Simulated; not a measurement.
# Photoemission of amorphous Ga2O3, part 2 of 7

Aim: make a small model of amorphous Ga2O3 and see how disorder spreads its core levels and valence spectrum.

DFT, PBE, plane-wave PAW, scalar-relativistic; PAW set soft_1.

So far: Starting point; Relaxation.

## Step 3: Dynamics at 3000 K

A short run with the thermostat set to 3000 K, starting from rest and too brief to equilibrate, lets the random network rearrange; the cutoff and mesh are cut down, since only a plausible structure is wanted. It starts from the last accepted geometry of the run before, which hadn't met its force target.

The input, input.yaml:

```yaml
crystal:
  lattice:
    - [7.4356147782, 0.0, 0.0]
    - [0.0, 7.4356147782, 0.0]
    - [0.0, 0.0, 7.4356147782]
  atoms:
    - { symbol: Ga, position: [0.60190006, 0.2341606, 0.42932281] }
    - { symbol: Ga, position: [0.43942809, 1.00634086, 0.6968411] }
    - { symbol: Ga, position: [0.06546843, 1.01689372, 0.8866706] }
    - { symbol: Ga, position: [0.78269439, 0.01339028, 0.17659468] }
    - { symbol: Ga, position: [0.82410469, 0.44947097, 0.77537059] }
    - { symbol: Ga, position: [0.68595606, 0.50513617, 0.13637877] }
    - { symbol: Ga, position: [0.37001809, 0.38787647, 0.82807343] }
    - { symbol: Ga, position: [0.90276678, 0.70407749, 0.42104172] }
    - { symbol: Ga, position: [0.2943844, 1.02300781, 0.27317634] }
    - { symbol: Ga, position: [0.08223207, 0.40126756, 0.11302643] }
    - { symbol: Ga, position: [0.15992128, 0.70460953, 0.87914533] }
    - { symbol: Ga, position: [0.49978638, 0.67482477, 0.46716164] }
    - { symbol: Ga, position: [0.65223336, 0.8099411, 0.8329357] }
    - { symbol: Ga, position: [0.17454186, 0.41826481, 0.47914505] }
    - { symbol: O, position: [0.38625912, 0.2272459, 0.59184696] }
    - { symbol: O, position: [0.90554073, -0.01579385, 0.40361115] }
    - { symbol: O, position: [1.12791978, 0.93085484, 0.11625374] }
    - { symbol: O, position: [0.13264808, 0.25368272, -0.1230131] }
    - { symbol: O, position: [0.82180427, 0.96174845, -0.06062592] }
    - { symbol: O, position: [0.83368681, 0.29947719, 0.17002911] }
    - { symbol: O, position: [0.68793518, 0.24029661, 0.77036212] }
    - { symbol: O, position: [0.5341717, 0.45971975, 0.34339582] }
    - { symbol: O, position: [0.94171568, 0.45647429, 0.56401564] }
    - { symbol: O, position: [0.543611, 0.22464706, 0.90865089] }
    - { symbol: O, position: [0.54273347, 0.079956, 0.23707589] }
    - { symbol: O, position: [0.7787075, 0.06956842, 0.53593188] }
    - { symbol: O, position: [0.7133008, 0.70232498, 0.60527947] }
    - { symbol: O, position: [0.19969337, 0.25549885, 0.29092739] }
    - { symbol: O, position: [0.31360621, 0.56481221, 0.64623654] }
    - { symbol: O, position: [0.10037717, 0.59989619, 0.3090304] }
    - { symbol: O, position: [0.60994876, 0.56618076, 0.90269456] }
    - { symbol: O, position: [0.28846761, 0.53895127, 0.0158498] }
    - { symbol: O, position: [0.7153617, 0.73501333, 0.24218751] }
    - { symbol: O, position: [0.94982879, 0.57220985, 0.9526295] }
    - { symbol: O, position: [0.35505739, 0.87883251, 0.47406329] }
kpoints:
  mp_grid: { grid: [1, 1, 1] }
scf:
  occupations: { method: fermi_dirac, width: 0.1 }
  n_extra_bands: 23
hamiltonian:
  xc: pbe
  pseudopotentials: { kind: paw, paw: { folder: soft_1 } }
output:
  forces: true
basis:
  ecutwfc: 320
md:
  timestep: 1.5
  n_steps: 495
  ensemble: nvt_langevin
  temperature: 3000
  seed: 1
```

On the command line:

```bash
$ dft run input.yaml --threads 8 --pin off --max-ram 23552MiB --backend cpu --events-out ev --progress --plain --runs-dir out
```

Numbers of over 12 decimals in the logs are rounded to 6 here.

What it wrote:

```text
Warning: md: disabling space-group detection — thermal motion breaks the input geometry's symmetry, so no spatial operation reduces the k-mesh or symmetrises the density; time reversal is kept, so that k and −k are solved as one point where they differ and the mesh holds both, and exact exchange and, on two spinor components, a DFT+U term hold to it where the run has them: on two components no moment then forms, and  [...]
[...]
Crystal: 35 atoms, lattice volume = 411.103 Å³
Basis set: ecut = 320 eV, 5377 PW (Γ), exchange–correlation on 90×90×90 points (8 copies of the dense FFT grid, shifted against one another)
Bands: 177, of which v1, the nominal top of the filled ones, is band 154 counted from 1 (153 counted from 0)
Symmetry: 1 space group operations
k-points: 1
[...]
SCF iter   1: F=—  HF=-64885.190813 eV  |F-HF|=—  |Δ(HF+E_count)|=         —  Δρ=1.31e-1  dr2=7.57e1  ethr=3.10e-3  ⟨swp⟩=5.0  Hψ=576  notcnv=0  defer=4
[...]
SCF iter  15: F=-64869.899368 eV  HF=-64869.899368 eV  |F-HF|=1.80e-9  |Δ(HF+E_count)|=   1.70e-8  Δρ=1.50e-6  dr2=9.64e-9  ethr=1.14e-11  ⟨swp⟩=4.0  Hψ=535  notcnv=0
SCF 1 converged in 15 iterations: F = -64869.899368 eV  dr2 = 9.64e-9
[...]
md step     0: t =     0.00 fs  T =     0.0 K  F+E_penalty+E_count = -64869.89936850 eV  E_kin = 0.000000 eV  (15 SCF iters)
[...]
SCF iter   7: F=-64869.900118 eV  HF=-64869.900118 eV  |F-HF|=9.24e-10  |Δ(HF+E_count)|=   1.63e-8  Δρ=2.32e-6  dr2=2.26e-8  ethr=1.14e-11  ⟨swp⟩=4.0  Hψ=539  notcnv=0
SCF 2 converged in 7 iterations: F = -64869.900118 eV  dr2 = 2.26e-8
md step     1: t =     1.50 fs  T =    89.0 K  F+E_penalty+E_count = -64869.90011795 eV  E_kin = 0.402871 eV  (7 SCF iters)
[...]
SCF iter   8: F=-64869.893585 eV  HF=-64869.893585 eV  |F-HF|=6.18e-10  |Δ(HF+E_count)|=   2.94e-8  Δρ=1.98e-6  dr2=1.79e-8  ethr=1.14e-11  ⟨swp⟩=2.0  Hψ=571  notcnv=0
SCF 3 converged in 8 iterations: F = -64869.893585 eV  dr2 = 1.79e-8
md step     2: t =     3.00 fs  T =   191.7 K  F+E_penalty+E_count = -64869.89358450 eV  E_kin = 0.867089 eV  (8 SCF iters)
[... from here on, the SCF cycles and remarks between the steps are left out ...]
md step     3: t =     4.50 fs  T =   292.4 K  F+E_penalty+E_count = -64869.87377399 eV  E_kin = 1.322709 eV  (9 SCF iters)
md step     4: t =     6.00 fs  T =   349.2 K  F+E_penalty+E_count = -64869.83249631 eV  E_kin = 1.579854 eV  (9 SCF iters)
md step     5: t =     7.50 fs  T =   345.2 K  F+E_penalty+E_count = -64869.77126723 eV  E_kin = 1.561917 eV  (7 SCF iters)
md step     6: t =     9.00 fs  T =   459.9 K  F+E_penalty+E_count = -64869.69150597 eV  E_kin = 2.080838 eV  (8 SCF iters)
md step     7: t =    10.50 fs  T =   518.5 K  F+E_penalty+E_count = -64869.58105561 eV  E_kin = 2.345930 eV  (7 SCF iters)
md step     8: t =    12.00 fs  T =   545.8 K  F+E_penalty+E_count = -64869.44143482 eV  E_kin = 2.469234 eV  (8 SCF iters)
md step     9: t =    13.50 fs  T =   583.1 K  F+E_penalty+E_count = -64869.28322112 eV  E_kin = 2.637935 eV  (8 SCF iters)
md step    10: t =    15.00 fs  T =   527.0 K  F+E_penalty+E_count = -64869.12329063 eV  E_kin = 2.384367 eV  (9 SCF iters)
md step    11: t =    16.50 fs  T =   530.1 K  F+E_penalty+E_count = -64868.97251265 eV  E_kin = 2.398331 eV  (8 SCF iters)
md step    12: t =    18.00 fs  T =   580.7 K  F+E_penalty+E_count = -64868.83024331 eV  E_kin = 2.627272 eV  (8 SCF iters)
md step    13: t =    19.50 fs  T =   656.0 K  F+E_penalty+E_count = -64868.71935241 eV  E_kin = 2.967724 eV  (8 SCF iters)
md step    14: t =    21.00 fs  T =   655.8 K  F+E_penalty+E_count = -64868.63286419 eV  E_kin = 2.966876 eV  (8 SCF iters)
md step    15: t =    22.50 fs  T =   622.8 K  F+E_penalty+E_count = -64868.55528667 eV  E_kin = 2.817710 eV  (8 SCF iters)
md step    16: t =    24.00 fs  T =   700.3 K  F+E_penalty+E_count = -64868.49663206 eV  E_kin = 3.168415 eV  (8 SCF iters)
md step    17: t =    25.50 fs  T =   759.5 K  F+E_penalty+E_count = -64868.42558092 eV  E_kin = 3.436007 eV  (8 SCF iters)
md step    18: t =    27.00 fs  T =   828.7 K  F+E_penalty+E_count = -64868.31697258 eV  E_kin = 3.749317 eV  (8 SCF iters)
md step    19: t =    28.50 fs  T =   858.5 K  F+E_penalty+E_count = -64868.16933909 eV  E_kin = 3.883874 eV  (7 SCF iters)
md step    20: t =    30.00 fs  T =   847.7 K  F+E_penalty+E_count = -64867.99984972 eV  E_kin = 3.834901 eV  (10 SCF iters)
md step    21: t =    31.50 fs  T =   882.3 K  F+E_penalty+E_count = -64867.81936022 eV  E_kin = 3.991766 eV  (8 SCF iters)
md step    22: t =    33.00 fs  T =   920.9 K  F+E_penalty+E_count = -64867.64878224 eV  E_kin = 4.166168 eV  (8 SCF iters)
md step    23: t =    34.50 fs  T =  1029.4 K  F+E_penalty+E_count = -64867.52732305 eV  E_kin = 4.657315 eV  (9 SCF iters)
md step    24: t =    36.00 fs  T =  1171.1 K  F+E_penalty+E_count = -64867.45539244 eV  E_kin = 5.298246 eV  (8 SCF iters)
md step    25: t =    37.50 fs  T =  1247.3 K  F+E_penalty+E_count = -64867.42732933 eV  E_kin = 5.643032 eV  (9 SCF iters)
md step    26: t =    39.00 fs  T =  1344.5 K  F+E_penalty+E_count = -64867.39527929 eV  E_kin = 6.082745 eV  (9 SCF iters)
md step    27: t =    40.50 fs  T =  1357.2 K  F+E_penalty+E_count = -64867.32176679 eV  E_kin = 6.140164 eV  (8 SCF iters)
md step    28: t =    42.00 fs  T =  1333.0 K  F+E_penalty+E_count = -64867.21015255 eV  E_kin = 6.030574 eV  (8 SCF iters)
md step    29: t =    43.50 fs  T =  1281.0 K  F+E_penalty+E_count = -64867.07283596 eV  E_kin = 5.795359 eV  (8 SCF iters)
md step    30: t =    45.00 fs  T =  1398.4 K  F+E_penalty+E_count = -64866.92261141 eV  E_kin = 6.326425 eV  (10 SCF iters)
md step    31: t =    46.50 fs  T =  1373.5 K  F+E_penalty+E_count = -64866.73939706 eV  E_kin = 6.213776 eV  (8 SCF iters)
md step    32: t =    48.00 fs  T =  1391.9 K  F+E_penalty+E_count = -64866.51857997 eV  E_kin = 6.296979 eV  (8 SCF iters)
md step    33: t =    49.50 fs  T =  1324.8 K  F+E_penalty+E_count = -64866.28284645 eV  E_kin = 5.993721 eV  (8 SCF iters)
md step    34: t =    51.00 fs  T =  1345.0 K  F+E_penalty+E_count = -64866.06973287 eV  E_kin = 6.084773 eV  (8 SCF iters)
md step    35: t =    52.50 fs  T =  1346.4 K  F+E_penalty+E_count = -64865.86818241 eV  E_kin = 6.091036 eV  (7 SCF iters)
md step    36: t =    54.00 fs  T =  1432.6 K  F+E_penalty+E_count = -64865.67570812 eV  E_kin = 6.481313 eV  (8 SCF iters)
md step    37: t =    55.50 fs  T =  1507.5 K  F+E_penalty+E_count = -64865.50445323 eV  E_kin = 6.820140 eV  (7 SCF iters)
md step    38: t =    57.00 fs  T =  1416.6 K  F+E_penalty+E_count = -64865.37040370 eV  E_kin = 6.408678 eV  (8 SCF iters)
md step    39: t =    58.50 fs  T =  1473.2 K  F+E_penalty+E_count = -64865.28415875 eV  E_kin = 6.664743 eV  (8 SCF iters)
[...]
md step    56: t =    84.00 fs  T =  2083.7 K  F+E_penalty+E_count = -64865.29730871 eV  E_kin = 9.426875 eV  (8 SCF iters)
md step    57: t =    85.50 fs  T =  2118.1 K  F+E_penalty+E_count = -64865.35161352 eV  E_kin = 9.582370 eV  (8 SCF iters)
md step    58: t =    87.00 fs  T =  2203.4 K  F+E_penalty+E_count = -64865.33120878 eV  E_kin = 9.968623 eV  (8 SCF iters)
md step    59: t =    88.50 fs  T =  2147.1 K  F+E_penalty+E_count = -64865.21245617 eV  E_kin = 9.713714 eV  (8 SCF iters)
md step    60: t =    90.00 fs  T =  2054.5 K  F+E_penalty+E_count = -64865.02644049 eV  E_kin = 9.294875 eV  (10 SCF iters)
md step    61: t =    91.50 fs  T =  2111.8 K  F+E_penalty+E_count = -64864.80319967 eV  E_kin = 9.554078 eV  (8 SCF iters)
md step    62: t =    93.00 fs  T =  2038.4 K  F+E_penalty+E_count = -64864.56018301 eV  E_kin = 9.222038 eV  (8 SCF iters)
md step    63: t =    94.50 fs  T =  1999.9 K  F+E_penalty+E_count = -64864.33013799 eV  E_kin = 9.047702 eV  (8 SCF iters)
md step    64: t =    96.00 fs  T =  2119.0 K  F+E_penalty+E_count = -64864.10844600 eV  E_kin = 9.586417 eV  (8 SCF iters)
md step    65: t =    97.50 fs  T =  2227.0 K  F+E_penalty+E_count = -64863.85712733 eV  E_kin = 10.075246 eV  (8 SCF iters)
md step    66: t =    99.00 fs  T =  1951.4 K  F+E_penalty+E_count = -64863.52556409 eV  E_kin = 8.828543 eV  (8 SCF iters)
SCF iter   1: F=—  HF=-64863.164475 eV  |F-HF|=—  |Δ(HF+E_count)|=         —  Δρ=9.46e-4  dr2=1.29e-3  ethr=4.87e-6  ⟨swp⟩=4.0  Hψ=469  notcnv=0  defer=10
[...]
SCF iter   8: F=-64863.164302 eV  HF=-64863.164302 eV  |F-HF|=4.66e-10  |Δ(HF+E_count)|=   8.18e-9  Δρ=2.08e-6  dr2=2.00e-8  ethr=1.14e-11  ⟨swp⟩=4.0  Hψ=534  notcnv=0
SCF 68 converged in 8 iterations: F = -64863.164302 eV  dr2 = 2.00e-8
md step    67: t =   100.50 fs  T =  1775.9 K  F+E_penalty+E_count = -64863.16430224 eV  E_kin = 8.034289 eV  (8 SCF iters)
SCF iter   1: F=—  HF=-64862.854981 eV  |F-HF|=—  |Δ(HF+E_count)|=         —  Δρ=9.69e-4  dr2=1.29e-3  ethr=4.18e-6  ⟨swp⟩=3.0  Hψ=514  notcnv=0  defer=10
[...]
SCF iter   4: F=—  HF=-64862.854724 eV  |F-HF|=—  |Δ(HF+E_count)|=   1.69e-5  Δρ=4.48e-5  dr2=6.25e-6  ethr
```

It took 9.9 min on 8 threads of Arm Neoverse V2, shared host; peak memory 0.52 GiB; 55 min of CPU time.

The column dr2 measures how far the density is from self-consistency, as an energy; F and HF (Harris–Foulkes) agree once it is small.

Rows from the run:

| time (fs) | T (K) | potential (meV/atom) |
| --- | --- | --- |
| 0.0 | 0 | 0.0 |
| 49.5 | 1325 | 103.3 |
| 99.0 | 1951 | 182.1 |
| 148.5 | 2197 | 155.6 |
| 198.0 | 2306 | 267.6 |
| 247.5 | 2509 | 234.6 |
| 297.0 | 2867 | 248.8 |
| 346.5 | 2223 | 293.2 |
| 396.0 | 3554 | 203.2 |
| 445.5 | 3697 | 182.9 |
| 495.0 | 2880 | 237.0 |
| 544.5 | 3055 | 162.4 |
| 594.0 | 2882 | 176.4 |
| 643.5 | 3091 | 220.3 |
| 693.0 | 2908 | 209.6 |
| 742.5 | 2282 | 278.6 |

Mean square displacement at the end: Ga 1.3 Å², O 2.4 Å².

Positions (Å) and forces (eV/Å) at 742.5 fs:

```xyz
35
Lattice="7.436 0.000 0.000 0.000 7.436 0.000 0.000 0.000 7.436" Properties=species:S:1:pos:R:3:forces:R:3 pbc="T T T"
Ga    3.702    2.141    4.585    2.534    1.627   -1.663
Ga    1.971    8.186    6.603   -0.092    2.713   -1.260
Ga   -1.482    8.089    5.112    0.605    1.714    0.045
Ga    5.176    0.528    1.578    1.511    0.446   -0.291
Ga    6.729    4.029    5.995   -1.158    0.022   -0.254
Ga    4.177    3.229    1.405    2.209    0.135   -4.365
Ga    2.377    4.319    6.607    1.078    0.968    0.220
Ga    5.759    5.527    3.266    0.506   -0.244    0.579
Ga    2.362    8.251    2.149   -1.564   -1.536    1.828
Ga    0.065    3.050    0.975   -1.706   -1.467    1.586
Ga    0.111    6.343    8.439   -0.545   -4.467    0.986
Ga    2.971    5.189    3.027   -0.090    0.313    0.712
Ga    4.393    6.083    6.303    1.107    1.081    3.676
Ga    1.125    2.907    4.188   -1.509   -0.302   -1.249
O     2.255    1.149    4.069   -2.306    1.342    0.595
O     6.826   -0.413    2.514   -3.177    2.094    2.042
O     9.979    6.625   -1.304    1.402   -2.808    0.643
O     0.880    0.264    0.395    0.513    4.383    0.964
O     5.477    7.753   -0.530   -2.065   -0.718   -0.023
O     5.986    2.359    1.422   -2.120   -2.137   -0.219
O     5.465    2.558    5.191   -0.639   -1.435    0.375
O     4.120    3.336    3.041   -1.562    2.251    4.927
O     6.957    4.294    4.175    0.623    0.717    0.862
O     3.293    1.672    8.315   -0.249   -2.199   -1.417
O     4.385    0.593    3.275    1.098    0.107   -0.102
O     7.995    2.153    5.959    0.331    0.408   -0.521
O     4.108    5.826    4.602    3.171   -0.903   -4.479
O     1.260    3.134    2.300    1.295   -1.838    3.502
O     2.487    4.064    4.853   -0.873   -1.420   -1.537
O    -1.243    4.906    1.554    0.254   -2.059    0.868
O     4.075    3.800    7.160   -0.652    1.805   -2.459
O     1.132    4.229    0.377    0.932    3.433   -2.520
O     4.097    5.689    1.438   -0.284    1.224    0.991
O     6.557    5.731    6.979   -1.264   -2.338   -4.134
O     1.627    6.404    2.318    2.689   -0.910    1.091
```

From the last frames. Table of pair distribution g(r) by r; read off at these points:

| r (Å) | O–O | O–Ga | Ga–Ga |
| --- | --- | --- | --- |
| 0.03 | 0 | 0 | 0 |
| 0.23 | 0 | 0 | 0 |
| 0.36 | 0 | 0 | 0 |
| 0.55 | 0 | 0 | 0 |
| 0.75 | 0 | 0 | 0 |
| 0.94 | 0 | 0 | 0 |
| 1.07 | 0 | 0 | 0 |
| 1.27 | 0 | 0 | 0 |
| 1.46 | 0 | 0 | 0 |
| 1.66 | 0 | 0.777 | 0 |
| 1.79 | 0 | 2.60 | 0 |
| 1.98 | 0 | 3.31 | 0 |
| 2.18 | 0.480 | 1.57 | 0 |
| 2.31 | 0.855 | 1.08 | 0 |
| 2.44 | 1.15 | 1.01 | 0 |
| 2.50 | 0.909 | 0.545 | 0 |
| 2.63 | 1.77 | 0.647 | 0.0924 |
| 2.70 | 1.76 | 0.147 | 2.20 |
| 2.83 | 2.38 | 0.320 | 2.48 |
| 2.90 | 1.67 | 0.714 | 0.918 |
| 2.96 | 2.24 | 0.390 | 0.805 |
| 3.03 | 1.84 | 0.397 | 2.10 |
| 3.22 | 1.46 | 0.536 | 1.36 |
| 3.42 | 0.977 | 0.861 | 2.42 |
| 3.55 | 0.816 | 1.19 | 0.561 |
| 3.74 | 0.815 | 1.19 | 0.962 |
| 3.94 | 0.773 | 1.12 | 1.16 |
| 4.13 | 1.07 | 1.09 | 1.16 |
| 4.26 | 0.424 | 1.06 | 0.353 |
| 4.46 | 0.631 | 1.39 | 1.03 |
| 4.65 | 0.883 | 0.998 | 1.33 |
| 4.85 | 1.01 | 1.29 | 1.34 |
| 4.98 | 1.35 | 1.08 | 1.19 |
| 5.04 | 1.58 | 1.12 | 0.530 |
| 5.17 | 0.938 | 0.959 | 1.17 |

Beyond half the shortest lattice vector, 3.7 Å, g(r) counts periodic images.

Numbers from this step:

```
free energy             : -64860.1469 eV
energy at zero smearing : -64859.9747 eV
smearing term TS        : 0.3443 eV
Fermi energy            : 7.334 eV
gap by band count       : 0.2240 eV
symmetry operations     : 1
```

(Continued in part 3 of 7.)

[Logs are printed without paths, hosts, clocks, repeated set-up lines and the standing remarks that a program may print on its own settings, such as how far it seeks lower states.]

[Hosts, paths, dates, database ids (printed as entryN), source tags and the programs' standing remarks are cut or masked in the printed files.]

[Maps of the electrostatic potential energy from the program leave out the sawtooth potential of an applied field or a dipole correction, so their vacuum need not be flat; work functions include it.]
